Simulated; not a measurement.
**Collinear magnetic orders of 1 ML Cr on Re(0001), hcp site, 3 substrate layers**

Does 1 ML Cr on Re(0001), hcp site, 3 substrate layers prefer parallel or opposed moments?

Main program and level: unnamed code; PBE; plane-wave spin-polarised DFT, collinear, PAW, self-consistent single point; PAW set soft_1.

## 1. Set-up

The cell holds 4 atoms: 3 Re and 1 Cr. Cell: a = 2.761 Å, b = 2.761 Å, c = 20.588 Å, α = 90.0°, β = 90.0°, γ = 120.0°. pseudomorphic film on a typed substrate lattice, hard-sphere layer spacings, unrelaxed, 14 A of vacuum. Vacuum lies along c.

## 2. Start 1: ferro +

A self-consistent run from these starting moments shows which magnetic state they lead to.

All moments start parallel, the simplest order.

input.yaml reads:

```yaml
crystal:
  lattice:
    - [2.7608, 0.0, 0.0]
    - [-1.3804, 2.390923, 0.0]
    - [0.0, 0.0, 20.588237]
  atoms:
    - { symbol: Re, position: [0.0, 0.0, 0.34] }
    - { symbol: Re, position: [0.666667, 0.333333, 0.448271] }
    - { symbol: Re, position: [0.0, 0.0, 0.556541] }
    - { symbol: Cr, position: [0.666667, 0.333333, 0.66], spin: 2.5 }
magnetization:
  spin_polarized: true
kpoints:
  mp_grid: { grid: [18, 18, 1] }
hamiltonian:
  xc: pbe
  pseudopotentials: { kind: paw, paw: { folder: soft_1 } }
scf:
  occupations: { method: fermi_dirac, width: 0.05 }
  lower_state_search: "off"
checkpoint:
  write: ground.run
  compress: false
  write_wavefunctions: false
  write_every: 100000
output:
  write_density: true
  write_potential: true
  elf: true
  volumetric_format: npy
```

Started as:

```bash
> dft run input.yaml --threads 4 --pin off --max-ram 8192MiB --backend cpu --events-out ev --progress --plain --runs-dir out
```

Numbers of over 12 decimals in the logs are rounded to 6 here.

The program printed:

```text
Warning: the atoms were moved onto the symmetric positions of the space group found under crystal.symmetry.tolerance 1.0e-5 (fractional; no operation is sought that the atoms, as they stand in a round, miss by more than twice it, and no atom is moved by as much as it), and the run uses the moved positions. Before a round's move an operation carried an atom to 1.38e-6 Å from where it should land, the largest such dist [...]
Engine: dft, aarch64-unknown-linux-gnu
Pseudopotentials: kind: paw
Pseudopotential: Re, paw, valence charge 15, recommended cutoff 420 eV (normal), soft_1/Re.paw
Pseudopotential: Cr, paw, valence charge 14, recommended cutoff 420 eV (normal), soft_1/Cr.paw
Functional definition: PBE
  parameter kappa = 0.804
  parameter beta = 0.066725
  exchange = pbe_x(kappa = kappa, mu = beta*pi^2/3)
  correlation = pbe_c(beta = beta)
Crystal: 4 atoms, lattice volume = 135.900 Å³
Basis set: ecut = 420 eV, 2643 PW (Γ)
Bands: 37, of which v1, the nominal top of the filled ones, is band 30 counted from 1 (29 counted from 0)
Symmetry: 6 space group operations
Space group: P3m1 (ITA 156), of the structure as read, at distance tolerance 5.1e-5 Å
Magnetic group: BNS 156.49 (UNI 1279), of the structure as read, at distance tolerance 5.1e-5 Å
k-points: 37 of 324 (time reversal used)
Non-local potential: Re, projectors of the file, l = 0: 3, l = 1: 2, l = 2: 2, l = 3: 1
Non-local potential: Cr, projectors of the file, l = 0: 3, l = 1: 2, l = 2: 3, l = 3: 1
PAW form: soft (Blöchl's): semilocal exchange-correlation on the pseudo side does not see the compensation charge
PAW one-centre angular grid: Re, 590 points (default); XC on 64 Gauss nodes
PAW one-centre angular grid: Cr, 590 points (default); XC on 64 Gauss nodes
Initial density: superposition of atomic densities (neutral atoms: chi_scale 0, normalization atom)
Starting moments: Σ|m| = 2.5 μB on 1 of 4 sites
Initial wavefunctions: pseudopotential atomic-orbital guess
Functional: x = pbe(κ = 0.804, μ = 0.219515), c = pbe(β = 0.066725)
SCF iter   1: F=—  HF=-35988.624336 eV  |F-HF|=—  |Δ(HF+E_count)|=         —  Δρ=1.25e-1 (↑1.25e-1 ↓4.11e-2)  dr2=2.09e2  dr2_m=2.69e0  M=1.415 μB ∫|m|=1.490 μB  β_m=0.30  ethr=3.10e-3  ⟨swp⟩=8.7  Hψ=13238  notcnv=0
preconditioner: auto → LDOS  [metal: Δε(μ)=0.033 eV  Ē_g=5.694 eV  σ=0.050 eV  W_gap=0.16  n_scr=14 (ndim 8)  ℏωp=16.6 eV  f_vac=0.495  D(μ)=3.11/eV (n_scr^D=12)]
spin=Collinear: LDOS preconditioning applied to the charge; magnetization (m = ρ↑ − ρ↓) channel mixes plain (no charge-response kernel on spin).
SCF iter   2: F=—  HF=-35984.037903 eV  |F-HF|=—  |Δ(HF+E_count)|=    4.59e0  Δρ=5.58e-2 (↑5.58e-2 ↓3.05e-2)  dr2=7.55e1  dr2_m=3.29e-1  M=1.845 μB ∫|m|=2.181 μB  β_m=0.30  ethr=3.10e-3  ⟨swp⟩=2.9  Hψ=6101  notcnv=0  defer=53
SCF iter   3: F=—  HF=-35982.952636 eV  |F-HF|=—  |Δ(HF+E_count)|=    1.09e0  Δρ=2.89e-2 (↑2.89e-2 ↓2.49e-2)  dr2=7.18e0  dr2_m=2.38e-2  M=2.069 μB ∫|m|=2.357 μB  β_m=1.00  ethr=3.10e-3  ⟨swp⟩=3.5  Hψ=7215  notcnv=0  defer=52
SCF iter   4: F=—  HF=-35983.124890 eV  |F-HF|=—  |Δ(HF+E_count)|=   1.72e-1  Δρ=3.60e-2 (↑3.60e-2 ↓1.94e-2)  dr2=1.74e1  dr2_m=1.01e-1  M=1.843 μB ∫|m|=2.239 μB  β_m=0.30  ethr=3.10e-3  ⟨swp⟩=3.0  Hψ=6298  notcnv=0  defer=41
SCF iter   5: F=—  HF=-35982.739273 eV  |F-HF|=—  |Δ(HF+E_count)|=   3.86e-1  Δρ=3.68e-3 (↑3.68e-3 ↓2.80e-3)  dr2=1.49e-1  dr2_m=2.21e-3  M=1.989 μB ∫|m|=2.343 μB  β_m=1.00  ethr=3.10e-3  ⟨swp⟩=2.9  Hψ=4054  notcnv=0  defer=43
SCF iter   6: F=—  HF=-35982.744368 eV  |F-HF|=—  |Δ(HF+E_count)|=   5.09e-3  Δρ=1.99e-3 (↑1.99e-3 ↓1.09e-3)  dr2=2.51e-2  dr2_m=1.56e-3  M=2.015 μB ∫|m|=2.409 μB  β_m=1.00  ethr=2.53e-4  ⟨swp⟩=2.6  Hψ=4672  notcnv=0  defer=49
SCF iter   7: F=—  HF=-35982.749726 eV  |F-HF|=—  |Δ(HF+E_count)|=   5.36e-3  Δρ=4.26e-3 (↑4.26e-3 ↓1.38e-3)  dr2=1.31e-1  dr2_m=2.94e-3  M=2.054 μB ∫|m|=2.474 μB  β_m=1.00  ethr=4.25e-5  ⟨swp⟩=2.0  Hψ=3989  notcnv=0  defer=49
SCF iter   8: F=—  HF=-35982.749423 eV  |F-HF|=—  |Δ(HF+E_count)|=   3.03e-4  Δρ=1.60e-3 (↑1.60e-3 ↓1.59e-3)  dr2=3.87e-2  dr2_m=1.64e-4  M=2.058 μB ∫|m|=2.498 μB  β_m=1.00  ethr=4.25e-5  ⟨swp⟩=2.3  Hψ=4337  notcnv=0  defer=49
SCF iter   9: F=—  HF=-35982.750586 eV  |F-HF|=—  |Δ(HF+E_count)|=   1.16e-3  Δρ=1.08e-3 (↑7.09e-4 ↓1.08e-3)  dr2=2.90e-3  dr2_m=9.55e-4  M=2.086 μB ∫|m|=2.538 μB  β_m=1.00  ethr=4.25e-5  ⟨swp⟩=2.0  Hψ=3103  notcnv=0  defer=49
SCF iter  10: F=—  HF=-35982.751125 eV  |F-HF|=—  |Δ(HF+E_count)|=   5.39e-4  Δρ=8.36e-4 (↑8.36e-4 ↓4.38e-4)  dr2=9.99e-4  dr2_m=4.86e-4  M=2.107 μB ∫|m|=2.566 μB  β_m=1.00  ethr=4.91e-6  ⟨swp⟩=2.0  Hψ=3388  notcnv=0  defer=49
[...]
spin-set hold released at iteration 11 (site moments contracting): the magnetisation degrees of freedom join the quasi-Newton model from the next iteration; the mixer history was flushed
[...]
SCF iter  13: F=—  HF=-35982.754131 eV  |F-HF|=—  |Δ(HF+E_count)|=   1.38e-3  Δρ=7.15e-4 (↑7.06e-4 ↓7.15e-4)  dr2=1.81e-4  dr2_m=6.25e-4  M=2.160 μB ∫|m|=2.645 μB  β_m=0.31  ethr=6.08e-7  ⟨swp⟩=2.4  Hψ=4968  notcnv=0  defer=49
SCF iter  14: F=—  HF=-35982.754608 eV  |F-HF|=—  |Δ(HF+E_count)|=   4.76e-4  Δρ=5.54e-4 (↑5.54e-4 ↓4.26e-4)  dr2=8.05e-5  dr2_m=2.96e-4  M=2.185 μB ∫|m|=2.684 μB  β_m=0.46  ethr=3.08e-7  ⟨swp⟩=2.8  Hψ=4330  notcnv=0  defer=49
SCF iter  15: F=—  HF=-35982.755057 eV  |F-HF|=—  |Δ(HF+E_count)|=   4.50e-4  Δρ=1.23e-4 (↑6.63e-5 ↓1.23e-4)  dr2=4.67e-5  dr2_m=9.20e-6  M=2.227 μB ∫|m|=2.749 μB  β_m=0.63  ethr=1.36e-7  ⟨swp⟩=3.0  Hψ=5844  notcnv=0  defer=49
SCF iter  16: F=—  HF=-35982.755081 eV  |F-HF|=—  |Δ(HF+E_count)|=   2.34e-5  Δρ=8.08e-5 (↑8.08e-5 ↓5.02e-5)  dr2=1.54e-5  dr2_m=4.04e-6  M=2.238 μB ∫|m|=2.767 μB  β_m=0.81  ethr=7.92e-8  ⟨swp⟩=2.4  Hψ=3982  notcnv=0  defer=49
SCF iter  17: F=—  HF=-35982.755088 eV  |F-HF|=—  |Δ(HF+E_count)|=   7.42e-6  Δρ=3.56e-5 (↑3.56e-5 ↓2.91e-5)  dr2=4.58e-6  dr2_m=1.09e-6  M=2.236 μB ∫|m|=2.766 μB  β_m=0.67  ethr=2.61e-8  ⟨swp⟩=2.5  Hψ=4849  notcnv=0  defer=49
SCF iter  18: F=—  HF=-35982.755088 eV  |F-HF|=—  |Δ(HF+E_count)|=   2.66e-7  Δρ=1.34e-5 (↑8.00e-6 ↓1.34e-5)  dr2=2.67e-7  dr2_m=1.26e-7  M=2.237 μB ∫|m|=2.768 μB  β_m=0.83  ethr=7.76e-9  ⟨swp⟩=3.2  Hψ=5050  notcnv=0  defer=49
SCF iter  19: F=—  HF=-35982.755089 eV  |F-HF|=—  |Δ(HF+E_count)|=   7.69e-8  Δρ=9.26e-6 (↑9.26e-6 ↓8.42e-6)  dr2=1.31e-7  dr2_m=9.27e-8  M=2.239 μB ∫|m|=2.770 μB  β_m=0.92  ethr=1.69e-10  ⟨swp⟩=9.1  Hψ=9608  notcnv=0
iter 20 did not close the SCF: its close was put off for a magnetic moment that had not settled (scf_convergence_deferred on its scf_iter line)
SCF iter  20: F=-35982.755089 eV  HF=-35982.755089 eV  |F-HF|=4.87e-8  |Δ(HF+E_count)|=   1.26e-7  Δρ=5.19e-6 (↑1.92e-6 ↓5.19e-6)  dr2=6.89e-8  dr2_m=1.38e-8  M=2.238 μB ∫|m|=2.769 μB  β_m=0.92  ethr=1.69e-10  ⟨swp⟩=2.6  Hψ=5428  notcnv=0
SCF iter  21: F=-35982.755089 eV  HF=-35982.755089 eV  |F-HF|=1.29e-8  |Δ(HF+E_count)|=   4.04e-8  Δρ=1.55e-6 (↑1.28e-6 ↓1.55e-6)  dr2=1.54e-8  dr2_m=5.08e-10  M=2.238 μB ∫|m|=2.769 μB  ethr=1.17e-10  ⟨swp⟩=1.1  Hψ=6920  notcnv=0
SCF 1 converged in 21 iterations: F = -35982.755089 eV  dr2 = 1.54e-8
  greatest PAW one-centre occupation: 1.000 electrons in one spin orbital (limit 2), on the Cr atom at site 3 (counted from 0), in its partial waves of l = 0
WARN: The output density's exchange-correlation potential varies sharply where the density is thin. Do not read a vacuum level from v_tot or v_xc, or from such a field of the output density. On a cell that repeats whose density bears no net charge and no dipole along the vacuum's axis use v_es (v_loc + v_h of the components); under efield.dipole_correction with no amplitude use v_es + v_field, which holds any externa [...]
SCF converged after 21 iterations
Magnetization: 2.2378 μB (30.6189 up, 28.3811 down)
Absolute magnetization: 2.7703 μB (∫|ρ↑−ρ↓|, with the PAW one-centre terms)
Spin contamination: 0.2917 ħ² per cell (⟨S²⟩ above its minimum at these occupations)
Per-site moments (μB) at R_I (Å): [(-0.044013, 1.130400), (0.012643, 1.130394), (-0.161046, 1.097416), (2.150707, 1.097416)]
Free energy (F): -35982.755089 eV
Harris-Foulkes:  -35982.755089 eV  (|F-HF|=1.29e-8)
Internal energy: -35982.719128 eV  (E = F + TS)
E sigma→0 (E₀):  -35982.737108 eV
Entropy (-TS):   -0.035961 eV (-8.990 meV/atom)
Fermi energy:    6.968482 eV
--- Per-component energies (eV) ---
  E_band       = -1295.282627
  E_kinetic    = 1862.946321
  E_local      = -59415.169692  (includes V_loc(G=0)·N_el)
  E_nonlocal   = 287.713117
  E_hartree    = 28854.428407
  E_xc         = -1180.586707
  E_vxc        = -1011.066839  (∫ρ·V_xc dr)
  E_paw        = -27335.094912  (= ΣΔE_a)
  E_vpaw       = -728.560171  (= ΣTr[D̂ρ^β])
  E_aug_tail   = 0.001012  (compensation charges beyond the density's cutoff)
  E_ewald      = 20943.043327
  E_smearing   = -0.035961  (= −TS)
  E_closure    = -0.000000  (closes the sum)
  Σ components = -35982.755089   (vs F -35982.755089, Δ=0.00e0)
--- Band table (eV; the first three rows and the last of 74) ---
  k-point 0 ↑: bands = [... 26 lower, 5.5157, 5.7681, 5.7681, 5.9739, 5.9739, 6.3248, 6.8986, 6.8986, ... 3 higher]
  k-point 1 ↑: bands = [... 26 lower, 5.6037, 5.7584, 5.8094, 5.8321, 6.0605, 6.3570, 6.8287, 6.8820, ... 3 higher]
  k-point 2 ↑: bands = [... 26 lower, 5.6660, 5.7346, 5.7769, 6.0202, 6.2088, 6.2974, 6.4715, 6.8701, ... 3 higher]
  k-point 36 ↓: bands = [... 26 lower, 5.9349, 6.7755, 7.1275, 7.3519, 7.9556, 9.0113, 9.2129, 9.4411, ... 3 higher]
```

It took 22 s on 4 threads of Arm Neoverse V1, shared host; peak memory 0.67 GiB; 85 s of CPU time.

Site moment by atom:

| atom | site moment (μB) |
| --- | --- |
| Re1 | -0.04 |
| Re2 | 0.01 |
| Re3 | -0.16 |
| Cr4 | 2.15 |

The run ends ferromagnetic, with moments up to 2.15 μB.

Spin density in the ca plane at fractional y = 0.333, with atoms of Re and Cr within 0.2 Å of it.

Values in e/Å³, 5 rows by 16 columns, each cell a mean:
```
0.0 0.0 0.0 0.0 0.0 0.0 0.0 0.0 0.2 0.7 0.1 0.0 0.0 0.0 0.0 0.0
0.0 0.0 0.0 0.0 0.0 0.0 0.0 0.0 0.4 1.8 0.1 0.0 0.0 0.0 0.0 0.0
0.0 0.0 0.0 0.0 0.0 0.0 0.0 0.0 0.2 0.6 0.1 0.0 0.0 0.0 0.0 0.0
0.0 0.0 0.0 0.0 0.0 0.0 0.0 0.0 0.0 0.1 0.0 0.0 0.0 0.0 0.0 0.0
0.0 0.0 0.0 0.0 0.0 0.0 0.0 0.0 0.0 0.1 0.0 0.0 0.0 0.0 0.0 0.0
```
Columns run along c (16.0 Å, from fractional 0.22 to 1.00 of the cell), rows up along a (2.8 Å). Atoms in or near the plane, at fractional coordinates: Re at (0.45, 0.67), Cr at (0.66, 0.67).

Valence density in the ca plane at fractional y = 0.333, with atoms of Re and Cr within 0.2 Å of it. It is the smooth field of the valence electrons, not physical close to the nuclei.

Values in e/Å³, 5 rows by 16 columns, each cell a mean:
```
 0  0  0  0  3  2  0  0  1  4  0  0  0  0  0  0
 0  0  0  0  5  4  0  0  3 12  0  0  0  0  0  0
 0  0  0  0  3  2  0  0  1  4  0  0  0  0  0  0
 0  0  1  1  1  0  1  1  0  0  0  0  0  0  0  0
 0  0  1  1  1  0  1  1  0  0  0  0  0  0  0  0
```
Columns run along c (16.0 Å, from fractional 0.22 to 1.00 of the cell), rows up along a (2.8 Å). Atoms in or near the plane, at fractional coordinates: Re at (0.45, 0.67), Cr at (0.66, 0.67).

ELF in the ca plane at fractional y = 0.333, with atoms of Re and Cr within 0.2 Å of it. It is the smooth field of the valence electrons, not physical close to the nuclei.

Ten even steps from '0' (0.00) to '9' (0.88), each cell a mean:
```
01234333343357633433333235421110000000000000
12345544443577753443443368730000000000000000
12356654443575763444452379840000000000000000
12345543343477753443343368730000000000000000
01233333234346533333233223321111000000000000
01122244324333333234323322233321000000000000
01122345323433443235423433344431000000000000
01222344334333333334323322223321000000000000
```
Columns run along c (16.0 Å, from fractional 0.22 to 1.00 of the cell), rows up along a (2.8 Å). Atoms in or near the plane, at fractional coordinates: Re at (0.45, 0.67), Cr at (0.66, 0.67).

## 3. Order 2, typed as antiferro q=(0,1/2,0) +−

Wavevectors q are in fractions of the reciprocal vectors of the first cell as typed.

Now an order with opposed moments, at the same cutoff and smearing.

The cell is doubled to 8 atoms to hold this order.

input.yaml, the sections that differ from step 2:

```yaml
crystal:
  lattice:
    - [2.7608, 0.0, 0.0]
    - [-2.7608, 4.781846, 0.0]
    - [0.0, 0.0, 20.588237]
  atoms:
    - { symbol: Re, position: [0.0, 0.0, 0.34] }
    - { symbol: Re, position: [0.0, 0.5, 0.34] }
    - { symbol: Re, position: [0.666667, 0.1666665, 0.448271] }
    - { symbol: Re, position: [0.666667, 0.6666665, 0.448271] }
    - { symbol: Re, position: [0.0, 0.0, 0.556541] }
    - { symbol: Re, position: [0.0, 0.5, 0.556541] }
    - { symbol: Cr, position: [0.666667, 0.1666665, 0.66], spin: 2.5 }
    - { symbol: Cr, position: [0.666667, 0.6666665, 0.66], spin: -2.5 }
kpoints:
  mp_grid: { grid: [18, 9, 1] }
# magnetization, hamiltonian, scf, checkpoint: as in step 2
# output: removed
```

The program printed:

```text
[...]
Crystal: 8 atoms, lattice volume = 271.800 Å³
Basis set: ecut = 420 eV, 5295 PW (Γ)
Bands: 74, of which v1, the nominal top of the filled ones, is band 59 counted from 1 (58 counted from 0)
Symmetry: 2 space group operations
[...]
k-points: 50 of 162 (time reversal used)
[...]
Starting moments: Σ|m| = 5 μB on 2 of 8 sites
Starting magnetic order: antiferromagnet; a translation exchanges its spin sublattices: spin-degenerate at every k-point
[...]
SCF iter   1: F=—  HF=-71976.993212 eV  |F-HF|=—  |Δ(HF+E_count)|=         —  Δρ=9.52e-2 (↑9.52e-2 ↓9.52e-2)  dr2=4.03e2  dr2_m=6.40e0  M=0.000 μB ∫|m|=2.151 μB  β_m=0.30  ethr=3.10e-3  ⟨swp⟩=8.7  Hψ=17079  notcnv=0  defer=28
[...]
SCF iter  18: F=-71965.792279 eV  HF=-71965.792279 eV  |F-HF|=2.26e-9  |Δ(HF+E_count)|=   1.93e-6  Δρ=7.93e-7 (↑7.92e-7 ↓7.93e-7)  dr2=9.72e-9  dr2_m=5.19e-10  M=0.000 μB ∫|m|=6.142 μB  ethr=8.47e-11  ⟨swp⟩=11.6  Hψ=14520  notcnv=0
SCF 1 converged in 18 iterations: F = -71965.792279 eV  dr2 = 9.72e-9
[...]
SCF converged after 18 iterations
Magnetization: 0.0000 μB (59.0000 up, 59.0000 down)
Absolute magnetization: 6.1462 μB (∫|ρ↑−ρ↓|, with the PAW one-centre terms)
[...]
Per-site moments (μB) at R_I (Å): [(-0.022983, 1.130400), (0.022983, 1.130400), (-0.056524, 1.130393), (0.056524, 1.130393), (-0.078809, 1.097416), (0.078809, 1.097416), (2.555853, 1.097416), (-2.555853, 1.097416)]
Free energy (F): -71965.792279 eV
[...]
Internal energy: -71965.713920 eV  (E = F + TS)
E sigma→0 (E₀):  -71965.753099 eV
Entropy (-TS):   -0.078358 eV (-9.795 meV/atom)
Fermi energy:    6.864739 eV
[...]
```

The job ended after 42 s (4 threads; peak memory 1.4 GiB).

Site moment by atom:

| atom | site moment (μB) |
| --- | --- |
| Re1 | -0.02 |
| Re2 | 0.02 |
| Re3 | -0.06 |
| Re4 | 0.06 |
| Re5 | -0.08 |
| Re6 | 0.08 |
| Cr7 | 2.56 |
| Cr8 | -2.56 |

The run ends antiferromagnetic, with moments up to 2.56 μB, 35.3 meV an atom below the first run in free energy.

## 4. Ranking

Lowest of the starts tried; no proof of the ground state. Ranking, by row:

| typed order | final state | order kept | energy over the lowest (meV an atom) | energy (meV a magnetic atom) | largest moment (μB) | net moment (μB a cell) | atoms |
| --- | --- | --- | --- | --- | --- | --- | --- |
| antiferro q=(0,1/2,0) +- | antiferromagnetic | yes | 0 | 0 | 2.556 | 0 | 8 |
| ferro + | ferromagnetic | yes | 35.26 | 141.1 | 2.151 | 2.238 | 4 |

## 5. Summary of results

```yaml
lowest_state_found: antiferromagnetic (typed antiferro q=(0,1/2,0) +−)
largest_site_moment_in_that_state: 2.56 μB
net_moment_a_cell_in_that_state: 0 μB
next_state: ferromagnetic, 141 meV a magnetic atom higher
```

Of the runs that finished, the antiferromagnetic state from the start «antiferro q=(0,1/2,0) +−» lies lowest, with moments up to 2.56 μB, 141 meV a magnetic atom below the next, a ferromagnetic state. The moment on Cr4 and its copies runs from 2.15 to 2.56 μB over the orders, so it hangs on the order, and a model of rigid spins is rough.

To bear in mind: Only free energies at a smearing of 0.05 eV are compared; with states at the Fermi level the differences shift at zero width. Only the starts of this study were tried; further patterns, canted and longer-period orders are not in the ranking. The program's own search for lower states was off in the run that this rests on.

[Logs and program files are shortened in this print: banners, set-up blocks, solver, clock and traceback lines can be left out without a mark of their own.]

[Logs are printed without paths, hosts, clocks, repeated set-up lines and the standing remarks that a program may print on its own settings, such as how far it seeks lower states.]

[Hosts, paths, dates, database ids (printed as entryN), source tags and the programs' standing remarks are cut or masked in the printed files.]

[Where a cell is said to come from a database of computed structures, the database is the Materials Project.]
